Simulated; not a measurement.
# Molecular dynamics of bare LiF nanowire along [001] (256 atoms), part 2 of 2

Aim: follow bare LiF nanowire along [001] (256 atoms) for a short time with forces from DFT, then look at structure and electrons in the last frame.

Kohn-Sham DFT, revPBE, PAW (set soft_2), plane waves.

The cell: 128 Li and 128 F. Sampling is at Γ alone, for a cell whose periodic width is 8 Å.

So far. Step 3 (Dynamics started at 300 K): Over the second half of 70 fs the temperature averages 211 K with swings of 29 K r.m.s. The conserved energy stays within 0.024 meV/atom, peak to peak. From first frame to last Li has the largest mean square displacement, 0.035 Å² at the end; the farthest move is 0.40 Å. The mean temperature of 211 K lies well off the 300 K of the input, so the thermostat hasn't yet brought the run to equilibrium.

## (5) Single point at the last frame

The last frame is solved once more, with the analyses that the dynamics left out.

The input, input.yaml:

```yaml
crystal:
  lattice:
    - [23.0945, 0.0, 0.0]
    - [0.0, 23.0945, 0.0]
    - [0.0, 0.0, 8.09121]
  atoms:
    - { symbol: Li, position: [0.19493, 0.18973, 0.99774] }
    - { symbol: F, position: [0.19095, 0.19232, 0.26215] }
    - { symbol: Li, position: [0.19767, 0.18597, 0.49896] }
    - { symbol: F, position: [0.18992, 0.19075, 0.75578] }
    - { symbol: F, position: [0.18822, 0.27976, 0.9894] }
    - { symbol: Li, position: [0.18987, 0.36593, 0.00628] }
    - { symbol: Li, position: [0.18628, 0.28007, 0.24922] }
    - { symbol: F, position: [0.18256, 0.36822, 0.24809] }
    - { symbol: F, position: [0.18466, 0.28036, 0.49803] }
    - { symbol: Li, position: [0.18462, 0.36384, 0.49754] }
    - { symbol: Li, position: [0.17443, 0.28082, 0.75249] }
    - { symbol: F, position: [0.18561, 0.36776, 0.75971] }
    - { symbol: F, position: [0.18802, 0.45601, 0.0009] }
    - { symbol: Li, position: [0.18834, 0.53712, 0.98944] }
    - { symbol: Li, position: [0.18939, 0.45376, 0.24031] }
    - { symbol: F, position: [0.18454, 0.54319, 0.25615] }
    - { symbol: F, position: [0.1879, 0.4517, 0.48795] }
    - { symbol: Li, position: [0.17819, 0.54116, 0.49558] }
    - { symbol: Li, position: [0.18269, 0.45377, 0.73951] }
    - { symbol: F, position: [0.18121, 0.54026, 0.74536] }
    - { symbol: F, position: [0.18386, 0.62909, 0.98607] }
    - { symbol: Li, position: [0.18434, 0.71653, 0.9881] }
    - { symbol: Li, position: [0.18553, 0.63397, 0.24252] }
    - { symbol: F, position: [0.18697, 0.71451, 0.24523] }
    - { symbol: F, position: [0.18188, 0.63201, 0.49981] }
    - { symbol: Li, position: [0.18502, 0.71553, 0.47918] }
    - { symbol: Li, position: [0.18395, 0.63197, 0.74122] }
    - { symbol: F, position: [0.18657, 0.71832, 0.7509] }
    - { symbol: F, position: [0.18486, 0.80876, 0.00318] }
    - { symbol: Li, position: [0.19339, 0.80846, 0.24801] }
    - { symbol: F, position: [0.19004, 0.80043, 0.50291] }
    - { symbol: Li, position: [0.18304, 0.80184, 0.76958] }
    [... 218 atom lines left out ...]
    - { symbol: F, position: [0.81433, 0.6287, 0.74674] }
    - { symbol: Li, position: [0.81333, 0.72263, 0.74189] }
    - { symbol: Li, position: [0.80094, 0.80994, 0.98885] }
    - { symbol: F, position: [0.80579, 0.81198, 0.23135] }
    - { symbol: Li, position: [0.80704, 0.80615, 0.48235] }
    - { symbol: F, position: [0.80779, 0.80606, 0.74796] }
kpoints:
  mp_grid: { grid: [1, 1, 1] }
hamiltonian:
  xc: revpbe
scf:
  occupations: { method: gaussian, width: 0.025 }
output:
  forces: true
  populations: true
  dos:
    method: { smearing: { sigma: 0.08 } }
    de: 0.1
    projected: { site_lists: { F: [F], Li: [Li] } }
  eigenvalues: true
  write_density: true
  write_potential: true
  volumetric_format: npy
  elf: true
```

Run with:

```sh
> dft run input.yaml --threads 8 --pin off --max-ram 15872MiB --backend cpu --events-out ev --progress --plain --runs-dir out
```

Run time: 1.9 min. Hardware: 8 threads of Arm Neoverse V2, shared host; peak memory 7.9 GiB; 15 min of CPU time.

The program notes that the exchange-correlation potential is rough where the density is thin.

Numbers from this run:

| Item | Value |
| --- | --- |
| free energy | -130311.1748 eV |
| free energy per atom | -509.0280 eV/atom |
| SCF cycles | 10 |
| r.m.s. force component | 0.2881 eV/Å |
| longest force | 1.086 eV/Å |
| Fermi energy | 0.184 eV |
| gap (highest filled to lowest empty level) | 5.516 eV |
| spilling of the projection | 0.005647 |

Neighbours are counted within 2.46 Å (F-Li), the cutoffs taken from the dynamics.

Length of the force by element and coordination:

| element | coordination | atoms | mean length of the force (eV/Å) | spread | least | most |
| --- | --- | --- | --- | --- | --- | --- |
| F | all | 128 | 0.494 | 0.208 | 0.0899 | 1.09 |
| F | 4 | 8 | 0.588 | 0.222 | 0.151 | 0.867 |
| F | 5 | 50 | 0.527 | 0.224 | 0.0899 | 1.09 |
| F | 6 | 70 | 0.460 | 0.185 | 0.102 | 0.973 |
| Li | all | 128 | 0.431 | 0.157 | 0.134 | 0.857 |
| Li | 4 | 8 | 0.523 | 0.161 | 0.218 | 0.769 |
| Li | 5 | 50 | 0.418 | 0.143 | 0.134 | 0.812 |
| Li | 6 | 70 | 0.430 | 0.162 | 0.165 | 0.857 |

Löwdin charges by element and coordination (they lack the spilled electrons, 0.028 e an atom on average):

| element | coordination | atoms | mean charge (e) | spread | least | most |
| --- | --- | --- | --- | --- | --- | --- |
| F | all | 128 | -0.744 | 0.0095 | -0.767 | -0.731 |
| F | 4 | 8 | -0.765 | 0.0013 | -0.767 | -0.762 |
| F | 5 | 50 | -0.751 | 0.0035 | -0.758 | -0.739 |
| F | 6 | 70 | -0.737 | 0.0031 | -0.744 | -0.731 |
| Li | all | 128 | 0.801 | 0.0206 | 0.776 | 0.850 |
| Li | 4 | 8 | 0.846 | 0.0036 | 0.837 | 0.850 |
| Li | 5 | 50 | 0.817 | 0.007 | 0.786 | 0.828 |
| Li | 6 | 70 | 0.783 | 0.0031 | 0.776 | 0.788 |

Density of states as counts of states in windows of 1 eV (from the Fermi level), total and the larger projections:

| from (eV) | to (eV) | total | F p | Li s |
| --- | --- | --- | --- | --- |
| -10 | -7 | 0.0 | 0.0 | 0.0 |
| -7 | -6 | 11.4 | 11.0 | 0.2 |
| -6 | -5 | 166.7 | 157.7 | 6.7 |
| -5 | -4 | 277.6 | 268.5 | 5.7 |
| -4 | -3 | 300.5 | 296.6 | 1.8 |
| -3 | -2 | 11.7 | 11.6 | 0.1 |
| -2 | 2 | 0.0 | 0.0 | 0.0 |
| 2 | 3 | 3.6 | 0.1 | 2.1 |
| 3 | 4 | 17.1 | 0.4 | 10.7 |
| 4 | 5 | 14.9 | 0.4 | 8.4 |

The curve was stored every 0.100 eV, coarse against its broadening of 0.08 eV, so these counts are rough.

Between -26 and -10 eV lie 256 more states.

The stored curve holds about 1024 of the 1280 electrons; the rest, give or take the few that broadening carries across the Fermi level, lie in deeper levels below its range.

The levels nearest the highest filled one (over half full), pooled over k-points and spins:

| level less the highest filled one (eV) | occupation |
| --- | --- |
| -0.213 | 2 |
| -0.198 | 2 |
| -0.179 | 2 |
| -0.143 | 2 |
| -0.0696 | 2 |
| 0 | 2 |
| 5.52 | 0 |
| 5.76 | 0 |
| 5.84 | 0 |
| 5.92 | 0 |
| 6.10 | 0 |
| 6.31 | 0 |

Valence density in the ca plane at fractional y = 0.277, with atoms of F and Li within 0.2 Å of it. It is the smooth field of the valence electrons, not physical close to the nuclei.

Ten steps, logarithmic in the rise over the least value, from '_' (-0.02 × 1e0 e/Å³) to '@' (8.02 × 1e0 e/Å³), each cell a mean:
```
________________________________________________
________________________________________________
________________________________________________
::....::==++++--::....--==......::==++++--::__..
%%**..==##@@@@**--::::####==....==##@@@@**--..**
==--::::::----::....::==++==::....--==--::..::--
@@%%++--__**%%**__--++%%@@%%++::..++%%##..--++%%
++==::....--==--::::::====--::....--==--::::--==
%%++....--**@@@@##==..++%%##..::==##@@@@**==..##
==--::..::==**##++::..--==--::..::==++++--::..==
@@@@**--..++%%##..::--##@@@@**--..**%%**..::==%%
##**==::..--**++..::--++####++::..--++==..::--++
%%==....==##@@@@**--..==%%##::--==%%@@%%++--::##
==::....--++####==::..--++++::::--**##**--::..==
@@##==::==%%##::::::==%%@@%%==::..++**--..::++%%
%%##==::::====....::==**%%**==::::####==..::==##
++--....--++##**--::..++##==..::==##%%**==::..++
##==..::==%%@@%%++--..**##++__--++%%@@%%==--..**
**++::....--++--::::--++**++--....::::::..::==**
@@##==::__**%%**__--++%%@@%%++--__**%%**__--**@@
::::..____________..::----::....__..::..__....::
________________________________________________
________________________________________________
________________________________________________
```
Columns run along c (8.1 Å), rows up along a (23.1 Å). Atoms in or near the plane, at fractional coordinates: F at (0.99, 0.19), Li at (0.25, 0.19), F at (0.50, 0.18), Li at (0.75, 0.17), Li at (0.99, 0.28), F at (0.00, 0.37), Li at (0.22, 0.38), F at (0.26, 0.27), Li at (0.49, 0.28), F at (0.50, 0.37), Li at (0.74, 0.36), F at (0.75, 0.28), Li at (0.98, 0.46), F at (0.01, 0.55) and more.

Electrostatic potential energy in the ca plane at fractional y = 0.277, with atoms of F and Li within 0.2 Å of it. With pseudopotentials it is smooth inside the atoms' cores, unlike the true potential.

Ten even steps from '_' (-39 eV) to '@' (5 eV), each cell a mean:
```
@@@@@@@@@@@@@@@@@@@@@@@@@@@@@@@@@@@@@@@@@@@@@@@@
@@@@@@@@@@@@@@@@@@@@@@@@@@@@@@@@@@@@@@@@@@@@@@@@
@@@@@@@@@@@@@@@@@@@@@@@@@@@@@@@@@@@@@@@@@@@@@@@@
##%%@@@@@@##%%@@@@@@%%####%%@@@@@@@@##%%@@@@@@%%
::++%%@@==....**@@%%##====**@@@@@@==....**@@##==
%%%%@@@@@@%%%%@@@@@@@@%%##%%@@@@@@%%%%%%@@@@@@%%
__::%%@@##==::==##@@##..__::%%@@%%++::--##@@##::
##%%@@@@@@%%##%%@@@@@@%%##%%@@@@@@%%##%%@@@@@@%%
::++%%@@@@++....==@@%%==::--##@@@@--____++@@**--
##%%@@@@@@%%****%%@@@@%%####%%@@@@%%####@@@@%%##
....**@@%%++--==##@@@@==..::**@@%%++--==##@@%%--
++**%%@@%%##**##%%@@@@##++++%%@@%%##**##%%@@@@##
::++%%@@@@==..::**@@%%**----**@@%%--..::##@@**--
##%%@@@@@@**==++%%@@@@%%****%%@@@@##++**@@@@%%##
--==%%%%++----**@@@@%%--::--%%@@%%**++##%%@@%%--
==++%%@@%%####%%@@@@@@**++**%%@@##==--**%%@@%%==
**##@@@@@@##**##@@@@%%++++**%%@@%%++==**@@@@%%**
--**%%@@%%::..::##@@##++==**%%@@%%--::--%%@@##==
**%%@@@@@@%%####@@@@@@%%##%%@@@@@@@@%%@@@@@@@@##
__--@@@@##==::==##@@##..__..%%@@##==::==##@@**..
@@@@@@@@@@@@%%@@@@@@@@@@@@@@@@@@@@%%####%%@@@@@@
@@@@@@@@@@@@@@@@@@@@@@@@@@@@@@@@@@@@@@@@@@@@@@@@
@@@@@@@@@@@@@@@@@@@@@@@@@@@@@@@@@@@@@@@@@@@@@@@@
@@@@@@@@@@@@@@@@@@@@@@@@@@@@@@@@@@@@@@@@@@@@@@@@
```
Columns run along c (8.1 Å; values clipped at the 3rd and 97th percentile), rows up along a (23.1 Å). Atoms in or near the plane, at fractional coordinates: F at (0.99, 0.19), Li at (0.25, 0.19), F at (0.50, 0.18), Li at (0.75, 0.17), Li at (0.99, 0.28), F at (0.00, 0.37), Li at (0.22, 0.38), F at (0.26, 0.27), Li at (0.49, 0.28), F at (0.50, 0.37), Li at (0.74, 0.36), F at (0.75, 0.28), Li at (0.98, 0.46), F at (0.01, 0.55) and more.

Mean Löwdin charges: F -0.74, Li +0.80 e (they miss 0.56 % of the electrons, so they add up to more than the cell's charge). The largest share in the top eV of filled states is F p (99 % of the projected weight), and in the lowest eV of empty states Li s (88 % of the projected weight).

A closer look about F227, which has 4 bonded neighbours where the commonest count for F is 6: 10 atoms, nearest first, numbered in the order of the input, with positions taken from that point.

| atom | x | y | z | distance (Å) | bonds | Löwdin charge (e) | Fx | Fy | Fz (eV/Å) |
| --- | --- | --- | --- | --- | --- | --- | --- | --- | --- |
| F227 | 0.00 | 0.00 | 0.00 | 0.00 | 4 | -0.76 | 0.13 | -0.24 | 0.57 |
| Li226 | -0.26 | 0.08 | -1.87 | 1.89 | 4 | 0.84 | 0.11 | -0.18 | -0.04 |
| Li233 | 0.00 | 1.92 | 0.06 | 1.92 | 5 | 0.82 | -0.38 | -0.13 | 0.24 |
| Li165 | -2.10 | -0.31 | 0.11 | 2.12 | 5 | 0.82 | 0.04 | 0.44 | 0.53 |
| Li228 | -0.23 | -0.15 | 2.34 | 2.35 | 4 | 0.85 | -0.23 | 0.58 | -0.02 |
| F164 | -2.08 | -0.32 | -1.68 | 2.70 | 5 | -0.76 | -0.72 | -0.22 | -0.78 |
| F231 | -0.11 | 1.93 | -2.03 | 2.80 | 5 | -0.76 | 0.48 | 0.27 | 0.75 |
| F178 | -2.15 | 1.83 | 0.17 | 2.83 | 6 | -0.74 | -0.03 | -0.18 | 0.06 |
| F235 | -0.10 | 1.92 | 2.32 | 3.01 | 5 | -0.75 | 0.30 | -0.63 | -0.50 |
| F168 | -2.15 | -0.34 | 2.26 | 3.14 | 5 | -0.75 | 0.13 | -0.36 | -0.03 |

The column of bonds counts only the pairs F-Li within 2.46 Å; other neighbours, such as metal atoms beside each other in a compound, aren't counted, and periodic images can show an atom twice.

## (6) Results

| Quantity | Value |
| --- | --- |
| mean temperature, second half | 210.6 K |
| temperature swing, second half | 29.38 K |
| slope of the conserved energy against time, by least squares | 0.0586 meV/atom/ps |
| free energy per atom | -509.0280 eV/atom |
| r.m.s. force component | 0.2881 eV/Å |
| gap (highest filled to lowest empty level) | 5.516 eV |
| wall time of the 3 DFT runs | 41 min |

Over the second half of 70 fs the temperature averages 211 K with swings of 29 K r.m.s. The conserved energy stays within 0.024 meV/atom, peak to peak. The mean temperature of 211 K lies well off the 300 K of the input, so the thermostat hasn't yet brought the run to equilibrium. The count of bonds goes from 704 in the first frame to 702 in the last, by one set of cutoffs: 2 pairs passed out of them and 0 came within. The run spans 0.07 ps, too short for its means to be equilibrium values. With the cutoffs above, 55 % of F atoms have 6 and 55 % of Li atoms have 6 bonded neighbours. Between filled and empty levels lie 5.52 eV at Γ alone; the mesh holds the band edges only if they fold onto it, so the gap at this level can be narrower or closed, and states at the surface or the caps may set it.

[Logs are printed without paths, hosts, clocks, repeated set-up lines and the standing remarks that a program may print on its own settings, such as how far it seeks lower states.]

[Hosts, paths, dates, database ids (printed as entryN), source tags and the programs' standing remarks are cut or masked in the printed files.]
